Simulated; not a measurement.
# Simulated STM of Mo(110)-(2x1)-Fe surface alloy

Aim: Tersoff-Hamann images and vacuum spectra of Mo(110)-(2x1)-Fe surface alloy.

Main program and level: unnamed code; plane-wave DFT, PBEsol, built-in PAW, in the first sound run; inputs show where later runs differ.

This is a report of a sequence of runs, with most program output left out.

## 1. The starting structure

The cell holds 8 atoms: 7 Mo and 1 Fe. Cell: a = 5.456 Å, b = 2.728 Å, c = 23.982 Å, α = 90.0°, β = 90.0°, γ = 70.5°. Vacuum lies along c.

## 2. Relaxing the slab

The structure is relaxed first, because levels and dipoles at a surface follow the positions of the outer atoms.

input.yaml reads:

```yaml
crystal:
  lattice:
    - [5.4559600438, 0.0, 0.0]
    - [0.909326674, 2.5719642299, 0.0]
    - [0.0, 0.0, 23.9821590822]
  atoms:
    - { symbol: Mo, position: [0.0, 0.0, 0.35443014] }
    - { symbol: Mo, position: [0.5, 0.0, 0.35443014] }
    - { symbol: Mo, position: [0.25, 0.5, 0.447306947] }
    - { symbol: Mo, position: [0.75, 0.5, 0.447306947] }
    - { symbol: Mo, position: [0.0, 0.0, 0.540183754] }
    - { symbol: Mo, position: [0.5, 0.0, 0.540183754] }
    - { symbol: Mo, position: [0.25, 0.5, 0.633060561] }
    - { symbol: Fe, position: [0.75, 0.5, 0.64556986], spin: 3.0 }
magnetization:
  spin_polarized: true
kpoints:
  mp_grid: { grid: [6, 11, 1] }
hamiltonian:
  xc: pbesol
scf:
  occupations: { method: fermi_dirac, width: 0.1 }
  convergence: { dr2_threshold: 1.0e-08 }
efield:
  axis: 3
  dipole_correction: true
  ramp_position: 0.97
  ramp_width: 0.06
relax:
  f_tol: 0.015
  max_steps: 90
  constraints: [{ sites: [0, 1, 2, 3] }]
output:
  write_potential: true
  write_density: true
  volumetric_format: npy
```

The run is started by

```
$ dft run input.yaml --threads 4 --pin off --max-ram 6144MiB --backend cpu --events-out ev --progress --plain --runs-dir out
```

Run time: 4.8 min. Hardware: 4 threads of Arm Neoverse V2, shared host; peak memory 1.5 GiB; 19 min of CPU time.

Step by step:

| step | energy less that of the first step (eV) | largest force component (eV/Å) |
| --- | --- | --- |
| 1 | 0.0000 | 1.6154 |
| 2 | -0.4571 | 1.2589 |
| 3 | -0.6535 | 0.6696 |
| 4 | -0.7374 | 0.1755 |
| 5 | -0.7406 | 0.0233 |
| 6 | -0.7407 | 0.0035 |

The run keeps the 2 symmetry operations that it works with, so distortions that break them were not tested.

The atoms that moved most (Å):

| atom | dx | dy | dz | length |
| --- | --- | --- | --- | --- |
| Fe8 | 0.000 | 0.000 | -0.594 | 0.594 |
| Mo7 | 0.000 | 0.000 | -0.213 | 0.213 |
| Mo6 | 0.012 | 0.025 | -0.016 | 0.032 |
| Mo5 | -0.012 | -0.025 | -0.016 | 0.032 |

This step gave:

```yaml
energy_at_zero_smearing: -38725.3537 eV
total_moment: 2.307 μB
site_moments: -0.007205, -0.007205, 0.01687, -0.01277, -0.01311, -0.01311, -0.06322, 2.435 μB
work_function_upper_face: 4.496 eV
work_function_lower_face: 4.797 eV
dipole_along_the_normal: 0.02340 e·Å
step_between_the_vacuum_levels: -0.3017 eV
```

Site moment by atom:

| atom | site moment (μB) |
| --- | --- |
| Mo1 | -0.01 |
| Mo2 | -0.01 |
| Mo3 | 0.02 |
| Mo4 | -0.01 |
| Mo5 | -0.01 |
| Mo6 | -0.01 |
| Mo7 | -0.06 |
| Fe8 | 2.43 |

The relaxation took 6 steps and lowered the energy by 0.74 eV; the largest force on the free atoms ends at 0.0035 eV/Å.

The work function of the upper face is 4.50 eV.

## 3. Images and spectra

This step: plane-wave DFT, PBEsol, built-in PAW; Tersoff-Hamann images.

In the Tersoff-Hamann model the current follows the density of the states between the Fermi level and the bias, at the tip's place. That density is a faint tail, so the mesh is dense, empty bands are added and converged tightly, and narrow windows give the spectrum.

input.yaml reads:

```yaml
crystal:
  lattice:
    - [5.4559600438, 0.0, 0.0]
    - [0.909326674, 2.5719642299, 0.0]
    - [0.0, 0.0, 23.9821590822]
  atoms:
    - { symbol: Mo, position: [0.0, 0.0, 0.35443014] }
    - { symbol: Mo, position: [0.5, 0.0, 0.35443014] }
    - { symbol: Mo, position: [0.25, 0.5, 0.447306947] }
    - { symbol: Mo, position: [0.75, 0.5, 0.447306947] }
    - { symbol: Mo, position: [-0.0005210206, -0.009661227, 0.5395198305] }
    - { symbol: Mo, position: [0.5005210206, 0.009661227, 0.5395198305] }
    - { symbol: Mo, position: [0.25, 0.5, 0.6241903357] }
    - { symbol: Fe, position: [0.75, 0.5, 0.6208154421], spin: 3.0 }
magnetization:
  spin_polarized: true
kpoints:
  mp_grid: { grid: [12, 24, 1] }
hamiltonian:
  xc: pbesol
scf:
  occupations: { method: fermi_dirac, width: 0.05 }
  convergence: { dr2_threshold: 1.0e-09 }
  n_extra_bands: 18
efield:
  axis: 3
  dipole_correction: true
  ramp_position: 0.97
  ramp_width: 0.06
output:
  band_densities:
    - { e_range: [-0.3, 0] }
    - { e_range: [-1.0, 0] }
    - { e_range: [-2.0, 0] }
    - { e_range: [0, 0.3] }
    - { e_range: [0, 1.0] }
    - { e_range: [0, 2.0] }
    - { e_range: [-2.0, -1.8] }
    - { e_range: [-1.8, -1.6] }
    - { e_range: [-1.6, -1.4] }
    - { e_range: [-1.4, -1.2] }
    - { e_range: [-1.2, -1.0] }
    - { e_range: [-1.0, -0.8] }
    - { e_range: [-0.8, -0.6] }
    - { e_range: [-0.6, -0.4] }
    - { e_range: [-0.4, -0.2] }
    - { e_range: [-0.2, 0.0] }
    - { e_range: [0.0, 0.2] }
    - { e_range: [0.2, 0.4] }
    - { e_range: [0.4, 0.6] }
    - { e_range: [0.6, 0.8] }
    - { e_range: [0.8, 1.0] }
    - { e_range: [1.0, 1.2] }
    - { e_range: [1.2, 1.4] }
    - { e_range: [1.4, 1.6] }
    - { e_range: [1.6, 1.8] }
    - { e_range: [1.8, 2.0] }
  band_residual_tolerance: 0.0001
  dos: { projected: true, e_range: [-5, 4] }
  write_potential: true
  write_density: true
  volumetric_format: npy
```

Run time: 7.1 min. Hardware: 4 threads; peak memory 4.3 GiB.

This step gave:

```yaml
energy_at_zero_smearing: -38725.3455 eV
total_moment: 2.335 μB
site_moments: -0.005741, -0.005741, 0.02246, -0.009144, -0.01223, -0.01223, -0.06565, 2.454 μB
work_function_upper_face: 4.490 eV
work_function_lower_face: 4.803 eV
dipole_along_the_normal: 0.02432 e·Å
decay_constant_at_minus_0p3_v: 1.107 Å⁻¹
decay_constant_at_minus_1_v: 1.159 Å⁻¹
decay_constant_at_minus_2_v: 1.190 Å⁻¹
decay_constant_at_plus_0p3_v: 1.088 Å⁻¹
decay_constant_at_plus_1_v: 1.049 Å⁻¹
decay_constant_at_plus_2_v: 0.9962 Å⁻¹
step_between_the_vacuum_levels: -0.3136 eV
```

Tip height over the top atom over a1 and a2. Constant current at the density 1.115e-03 e/Å^3, sample bias +1 V, tip polarisation 0.4 along the up spin.

Ten even steps from '0' (2.76 Å) to '9' (3.17 Å):
```
56799999865321000013
46789999865321000013
46789999875321000123
46789999875421000123
46789999875421100123
46789999875432111123
56789998875432111123
56789998865432111123
56789998765432111224
56789998765432111234
56789998765422111234
56889998765321111234
57889998765321111234
57899998764321111234
57899998764321001124
57899998764321000124
57899998764321000123
56899998764310000123
56899999765310000123
56899999865320000023
```
Columns: a1 from 0 to 0.95; rows upwards: a2 from 0 to 0.95.

Tip height over the top atom over a1 and a2. Constant current at the density 2.420e-03 e/Å^3, sample bias +2 V.

Ten even steps from '_' (2.70 Å) to '@' (3.22 Å):
```
==**##%%@@@@@@%%##**==--..__________..--
==**##%%@@@@@@%%##**==--..__________..--
++**##%%@@@@@@%%##**==--::..______..::--
++**##%%@@@@@@%%##**++--::..______..::--
++**##%%@@@@@@%%##**++--::..______..::--
++**%%@@@@@@@@%%##**++--::....__....::--
++**%%@@@@@@@@@@%%**++--::..........::==
++##%%@@@@@@@@@@%%**++==::..........::==
++##%%@@@@@@@@@@%%##++==::..........::==
++##%%@@@@@@@@@@%%##++==::::......::::==
++##%%@@@@@@@@@@%%##++==::..........::==
++**%%@@@@@@@@@@%%##++==::..........::==
++**%%@@@@@@@@@@%%**++==::..........::--
++**##%%@@@@@@@@%%**++--::....__....::--
++**##%%@@@@@@%%##**++--::..______..::--
++**##%%@@@@@@%%##**++--::..______..::--
==**##%%@@@@@@%%##**++--::..______..::--
==**##%%@@@@@@%%##**==--..__________..--
==**##%%@@@@@@%%##**==--..__________..--
==**##%%@@@@@@%%##**==--..__________..--
```
Columns: a1 from 0 to 0.95; rows upwards: a2 from 0 to 0.95.

Tip height over the top atom over a1 and a2. Constant current at the density 1.835e-05 e/Å^3, sample bias -1 V, tip polarisation 0.4 along the up spin.

Ten even steps from '0' (4.480 Å) to '9' (4.515 Å):
```
65433233456788888876
54332233466788888876
54322223466788888876
53221123467888998876
53211113456889998876
53210012356889998876
53210012356789999876
53200001346789999886
53200001246789999886
54210001245789999987
64210000235688999987
64310000235688999987
65321001235678999987
65321001235678899988
65431111235678899988
76432112235678899888
66432222345678888887
66433223345678888887
65433233456678888887
65433333456778888877
```
Columns: a1 from 0 to 0.95; rows upwards: a2 from 0 to 0.95.

Tip height over the top atom over a1 and a2. Constant current at the density 2.612e-05 e/Å^3, sample bias -2 V.

Values in Å, 12 rows by 16 columns, each cell a mean:
```
4.504 4.511 4.516 4.519 4.521 4.520 4.517 4.512 4.504 4.495 4.487 4.481 4.479 4.481 4.487 4.495
4.502 4.509 4.514 4.517 4.519 4.519 4.516 4.512 4.504 4.495 4.487 4.481 4.479 4.481 4.486 4.494
4.501 4.507 4.511 4.515 4.517 4.517 4.515 4.511 4.503 4.495 4.487 4.481 4.478 4.481 4.486 4.493
4.500 4.505 4.509 4.512 4.514 4.514 4.512 4.509 4.502 4.494 4.487 4.481 4.479 4.481 4.486 4.493
4.500 4.505 4.508 4.511 4.512 4.512 4.510 4.508 4.501 4.494 4.486 4.481 4.479 4.481 4.486 4.493
4.501 4.506 4.508 4.510 4.511 4.510 4.509 4.506 4.499 4.493 4.486 4.481 4.479 4.481 4.486 4.493
4.502 4.507 4.510 4.511 4.511 4.510 4.508 4.505 4.498 4.492 4.485 4.480 4.479 4.482 4.487 4.495
4.504 4.509 4.512 4.513 4.513 4.511 4.508 4.505 4.498 4.492 4.485 4.480 4.479 4.482 4.488 4.495
4.505 4.511 4.514 4.516 4.515 4.513 4.510 4.505 4.498 4.492 4.485 4.480 4.478 4.482 4.489 4.496
4.506 4.512 4.516 4.518 4.518 4.516 4.512 4.507 4.499 4.492 4.485 4.480 4.479 4.482 4.489 4.497
4.506 4.513 4.518 4.520 4.520 4.518 4.515 4.509 4.501 4.493 4.485 4.481 4.479 4.482 4.488 4.497
4.506 4.512 4.518 4.521 4.521 4.520 4.516 4.511 4.502 4.494 4.486 4.481 4.479 4.482 4.488 4.496
```
Columns: a1 from 0 to 0.95; rows upwards: a2 from 0 to 0.95.

Density over a1 and a2. Constant height 4.5 Å over the top atom, sample bias +2 V.

Ten even steps from '_' (0.86 × 1e-4 e/Å³) to '@' (1.64 × 1e-4 e/Å³):
```
==**##%%@@@@@@%%##++==--..__________..--
==**##%%@@@@@@%%##++==--..__________..--
==**##%%@@@@@@%%##++==--..__________..--
==**##%%@@@@@@%%##**==--..__________..--
==**##%%@@@@@@%%##**==--..__________..--
==**##%%@@@@@@%%##**==--..__________..--
==**##%%@@@@@@%%##**==--..__________..--
==**##%%@@@@@@%%##**==--..__________..--
==**##%%@@@@@@%%##**==--..__________..--
==**##%%@@@@@@%%##**==--..__________..--
==**##%%@@@@@@%%##**==--..__________..--
==**##%%@@@@@@%%##**==--..__________..--
==**##%%@@@@@@%%##**==--..__________..--
==**##%%@@@@@@%%##**==--..__________..--
==**##%%@@@@@@%%##**==--..__________..--
==**##%%@@@@@@%%##**==--..__________..--
==++##%%@@@@@@%%##**==--..__________..--
==++##%%@@@@@@%%##**==--..__________..--
==++##%%@@@@@@%%##**==--..__________..--
==++##%%@@@@@@%%##++==--..__________..--
```
Columns: a1 from 0 to 0.95; rows upwards: a2 from 0 to 0.95.

Table of local density of states 4 A over the top atom by energy, zero at the Fermi level; values in e/(Å³ eV):

| energy (eV) | mean over the cell | over Fe (atom 8) | over Mo (atom 7) |
| --- | --- | --- | --- |
| -1.90 | 8.4e-6 | 8.0e-6 | 8.1e-6 |
| -1.70 | 1.1e-5 | 8.6e-6 | 1.3e-5 |
| -1.50 | 1.7e-5 | 1.5e-5 | 1.9e-5 |
| -1.30 | 3.2e-5 | 2.7e-5 | 3.5e-5 |
| -1.10 | 5.4e-5 | 4.7e-5 | 5.9e-5 |
| -0.90 | 3.8e-5 | 2.9e-5 | 4.6e-5 |
| -0.70 | 2.7e-5 | 2.3e-5 | 2.8e-5 |
| -0.50 | 5.8e-5 | 6.9e-5 | 4.3e-5 |
| -0.30 | 6.9e-5 | 6.9e-5 | 6.6e-5 |
| -0.10 | 1.2e-4 | 1.1e-4 | 1.3e-4 |
| 0.10 | 1.0e-4 | 8.9e-5 | 1.2e-4 |
| 0.30 | 1.1e-4 | 8.9e-5 | 1.4e-4 |
| 0.50 | 1.3e-4 | 9.4e-5 | 1.6e-4 |
| 0.70 | 1.4e-4 | 1.2e-4 | 1.7e-4 |
| 0.90 | 2.4e-4 | 1.6e-4 | 3.2e-4 |
| 1.10 | 2.3e-4 | 1.6e-4 | 3.0e-4 |
| 1.30 | 2.1e-4 | 1.2e-4 | 3.2e-4 |
| 1.50 | 1.9e-4 | 1.1e-4 | 2.9e-4 |
| 1.70 | 1.7e-4 | 9.8e-5 | 2.6e-4 |
| 1.90 | 1.6e-4 | 9.4e-5 | 2.5e-4 |

Spin polarisation of the vacuum states at 4 A against energy, zero at the Fermi level:

| energy (eV) | mean over the cell | over Fe (atom 8) | over Mo (atom 7) |
| --- | --- | --- | --- |
| -1.90 | 0.128 | 0.336 | -0.0828 |
| -1.70 | -0.0401 | 0.138 | -0.145 |
| -1.50 | 0.0735 | 0.197 | -0.0474 |
| -1.30 | 0.103 | 0.186 | 0.0380 |
| -1.10 | -0.202 | -0.176 | -0.185 |
| -0.90 | -0.244 | -0.164 | -0.229 |
| -0.70 | -0.602 | -0.522 | -0.598 |
| -0.50 | 0.0261 | 0.286 | -0.309 |
| -0.30 | 0.134 | 0.301 | -0.00111 |
| -0.10 | -0.182 | -0.0723 | -0.272 |
| 0.10 | -0.177 | -0.117 | -0.222 |
| 0.30 | -0.163 | -0.164 | -0.172 |
| 0.50 | -0.115 | -0.148 | -0.111 |
| 0.70 | -0.0745 | -0.209 | 0.00232 |
| 0.90 | 0.0337 | -0.140 | 0.112 |
| 1.10 | -0.0332 | -0.180 | 0.0377 |
| 1.30 | 0.110 | 0.0138 | 0.141 |
| 1.50 | 0.104 | 0.0955 | 0.0848 |
| 1.70 | 0.206 | 0.169 | 0.197 |
| 1.90 | 0.0130 | 0.0433 | 0.00454 |

States from 0 to 0.3 eV. The planar mean of the window's density by height over the top atom:

| height over the top atom (Å) | planar mean of the window's density (e/Å³) |
| --- | --- |
| 1.50 | 0.00568 |
| 1.75 | 0.00370 |
| 2.00 | 0.00233 |
| 2.25 | 0.00143 |
| 2.50 | 8.6e-4 |
| 2.75 | 5.1e-4 |
| 3.00 | 3.0e-4 |
| 3.25 | 1.8e-4 |
| 3.50 | 1.1e-4 |
| 3.75 | 6.1e-5 |
| 4.00 | 3.6e-5 |
| 4.25 | 2.1e-5 |
| 4.50 | 1.2e-5 |
| 4.75 | 6.8e-6 |
| 5.00 | 3.9e-6 |
| 5.25 | 2.2e-6 |
| 5.50 | 1.3e-6 |
| 5.75 | 7.3e-7 |
| 6.00 | 4.1e-7 |
| 6.25 | 2.4e-7 |
| 6.50 | 1.3e-7 |
| 6.75 | 7.6e-8 |
| 7.00 | 4.3e-8 |
| 7.25 | 2.5e-8 |

Projected DOS per atom over height of the atomic layer and energy from the Fermi level. Layers: Mo2 Mo2 Mo2 FeMo from below.

Ten even steps from '0' (0.41 states/eV) to '9' (1.93 states/eV), each cell a mean:
```
8885
9786
6767
6557
5337
6326
5115
4005
5007
4118
8228
8347
6449
6549
6538
6866
3786
4554
6754
1561
0671
0670
```
Columns: height of the atomic layer (Å) from 8.5 to 14.9 (not evenly spaced); rows upwards: energy from the Fermi level (eV) from -4.97 to 2.1.

Site moment by atom:

| atom | site moment (μB) |
| --- | --- |
| Mo1 | -0.01 |
| Mo2 | -0.01 |
| Mo3 | 0.02 |
| Mo4 | -0.01 |
| Mo5 | -0.01 |
| Mo6 | -0.01 |
| Mo7 | -0.07 |
| Fe8 | 2.45 |

Spin density in the ca plane at fractional y = 0.500, with atoms of Mo and Fe within 0.2 Å of it.

Ten even steps from '0' (-0.1 e/Å³) to '9' (4.8 e/Å³), each cell a mean:
```
00000000000000000000000000000000000000000000
00000000000000000000000000000000000000000000
00000000000000000000000034200000000000000000
00000000000000000000000169300000000000000000
00000000000000000000000034200000000000000000
00000000000000000000000000000000000000000000
00000000000000000000000000000000000000000000
00000000000000000000000000000000000000000000
00000000000000000000000000000000000000000000
00000000000000000000000000000000000000000000
00000000000000000000000000000000000000000000
00000000000000000000000000000000000000000000
00000000000000000000000000000000000000000000
00000000000000000000000000000000000000000000
00000000000000000000000000000000000000000000
```
Columns run along c (16.0 Å, from fractional 0.25 to 0.91 of the cell), rows up along a (5.5 Å). Atoms in or near the plane, at fractional coordinates: Mo at (0.45, 0.25), Mo at (0.45, 0.75), Mo at (0.62, 0.25), Fe at (0.62, 0.75).

Band density in the ca plane at fractional y = 0.500, with atoms of Mo and Fe within 0.2 Å of it.

Ten steps, logarithmic in the rise over the least value, from '0' (0.00 Å⁻³) to '9' (0.57 Å⁻³), each cell a mean:
```
00112333211122211111111123322100000000000000
00112232211233321111111245432100000000000000
00112222212344432111111478632100000000000000
00112222212344442110111599732100000000000000
00112222212344432111111478632100000000000000
00112232211233321111111245432100000000000000
00112333211112111111111123322100000000000000
00122333211111111111111122222100000000000000
00112332211122221111111233332110000000000000
00112222211233332111012355532110000000000000
00112222212344442110002455532100000000000000
00112222212344442110002455532100000000000000
00112222211233332111012355432110000000000000
00112332211122211111111233332110000000000000
00122333211111111111111122222100000000000000
```
Columns run along c (16.0 Å, from fractional 0.25 to 0.91 of the cell), rows up along a (5.5 Å). Atoms in or near the plane, at fractional coordinates: Mo at (0.45, 0.25), Mo at (0.45, 0.75), Mo at (0.62, 0.25), Fe at (0.62, 0.75).

Band density in the ca plane at fractional y = 0.500, with atoms of Mo and Fe within 0.2 Å of it.

Values in Å⁻³, 8 rows by 16 columns, each cell a mean:
```
0.0 0.0 0.1 0.0 0.0 0.0 0.0 0.0 0.0 0.1 0.0 0.0 0.0 0.0 0.0 0.0
0.0 0.0 0.0 0.0 0.1 0.1 0.0 0.0 0.4 1.1 0.0 0.0 0.0 0.0 0.0 0.0
0.0 0.0 0.0 0.0 0.1 0.1 0.0 0.0 0.2 0.6 0.0 0.0 0.0 0.0 0.0 0.0
0.0 0.0 0.1 0.0 0.0 0.0 0.0 0.0 0.0 0.1 0.0 0.0 0.0 0.0 0.0 0.0
0.0 0.0 0.1 0.0 0.0 0.0 0.0 0.0 0.1 0.1 0.0 0.0 0.0 0.0 0.0 0.0
0.0 0.0 0.0 0.0 0.1 0.1 0.0 0.0 0.1 0.2 0.0 0.0 0.0 0.0 0.0 0.0
0.0 0.0 0.0 0.0 0.1 0.1 0.0 0.0 0.1 0.2 0.0 0.0 0.0 0.0 0.0 0.0
0.0 0.0 0.1 0.0 0.0 0.0 0.0 0.0 0.0 0.1 0.0 0.0 0.0 0.0 0.0 0.0
```
Columns run along c (16.0 Å, from fractional 0.25 to 0.91 of the cell), rows up along a (5.5 Å). Atoms in or near the plane, at fractional coordinates: Mo at (0.45, 0.25), Mo at (0.45, 0.75), Mo at (0.62, 0.25), Fe at (0.62, 0.75).

By hand: a state at energy E under a flat barrier decays with κ = 0.512 √(barrier in eV) Å⁻¹. For the window at +0.3 V the mean barrier is 4.49 − (+0.15) = 4.34 eV, so κ = 1.07 Å⁻¹ for states at the zone centre; the fit gives 1.09 Å⁻¹. It is larger, as for states with momentum along the surface, which decay faster.

Over the biases and setpoints the corrugation runs from 0.026 to 0.52 Å.

[end of part 1 of 2]

[Logs are printed without paths, hosts, clocks, repeated set-up lines and the standing remarks that a program may print on its own settings, such as how far it seeks lower states.]

[Hosts, paths, dates, database ids (printed as entryN), source tags and the programs' standing remarks are cut or masked in the printed files.]
